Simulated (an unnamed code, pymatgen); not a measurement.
# Diffraction from NaMn with Co in place of Mn

Space group Pm-3m (no. 221), a = 3.5999 Å.

| site | atom | x | y | z |
| --- | --- | --- | --- | --- |
| 1b | Mn | 1/2 | 1/2 | 1/2 |
| 1a | Na | 0 | 0 | 0 |

A made-up structure: cell and coordinates come from a PBE relaxation of a made-up starting structure.

Simulated with pymatgen: kinematic powder X-ray diffraction, neutral independent atoms without anomalous dispersion, Lorentz-polarisation factor of an unpolarised beam without monochromator; no thermal factor.

Radiation: Co Kα1 X-rays, λ = 1.78896 Å; lines of intensity 1 or more. Sites are counted in the order of the table. The series: Co in place of Mn, at the fixed cell. At x = 0.4 the mixed sites hold 0.6 Mn, 0.4 Co (multiplicity 1), and the other members scale with x.

The cell is held, so positions stay and only intensities move (strongest line of each pattern = 100). Lines of equal d are named together, the strongest family first.

```
2θ (°)      hkl  x = 0    0.1    0.4
 28.77      100   20.7   21.1   22.4
 41.15      110  100.0  100.0  100.0
 50.98      111    5.3    5.5    5.9
 59.60      200   16.0   16.0   16.1
 67.50      210    6.6    6.8    7.3
 74.98      211   31.1   31.2   31.3
 89.30      220    9.9    9.9   10.0
 96.39  221+300    3.7    3.8    4.1
103.58      310   15.9   15.9   16.1
110.99      311    2.8    2.9    3.1
118.80      222    5.2    5.3    5.3
127.24      320    3.3    3.4    3.6
136.78      321   39.5   39.6   40.0
```

Among lines that reach an intensity of 2 and stay in both lists, at x = 0.4 210 rises most in proportion (6.6 to 7.3). Each list is scaled to its own strongest line, so a change of that line moves all others; ratios of lines are what counts.

The contrast between Mn and Co is 2 electrons for X-rays and 6.22 fm for neutrons (-3.73 and 2.49 fm).

The same ends with neutrons of λ = 2.41 Å (no thermal factor), 2θ from 0° to 150°, the lines of either list (24 at most); a dash means under 1:

```csv
2θ (°),hkl,x = 0,0.4
39.11,100,88.0,88.0
56.51,110,-,22.6
70.87,111,45.2,45.2
84.05,200,-,6.7
96.92,210,100.0,100.0
110.15,211,-,23.2
142.44,220,-,15.5
```

Measured cost of this study's runs, whether or not they are used above (NaMn), all on 4 threads of Arm Neoverse V1, shared host:

| program | run | level | atoms | k-mesh | cutoff | runs | wall time |
| --- | --- | --- | --- | --- | --- | --- | --- |
| pymatgen | X-ray powder pattern | – | – | – | – | 4 | 1.3 to 1.4 s each |
| pymatgen | neutron powder pattern | – | – | – | – | 2 | 1.3 to 1.4 s each |
| unnamed code | cell relaxation | PBE, spin-polarised | 2 | 8×8×8 | 420 eV | 1 | 5.3 s |

[Logs are printed without paths, hosts, clocks, repeated set-up lines and the standing remarks that a program may print on its own settings, such as how far it seeks lower states.]

[A formula made up here can match a known compound.]
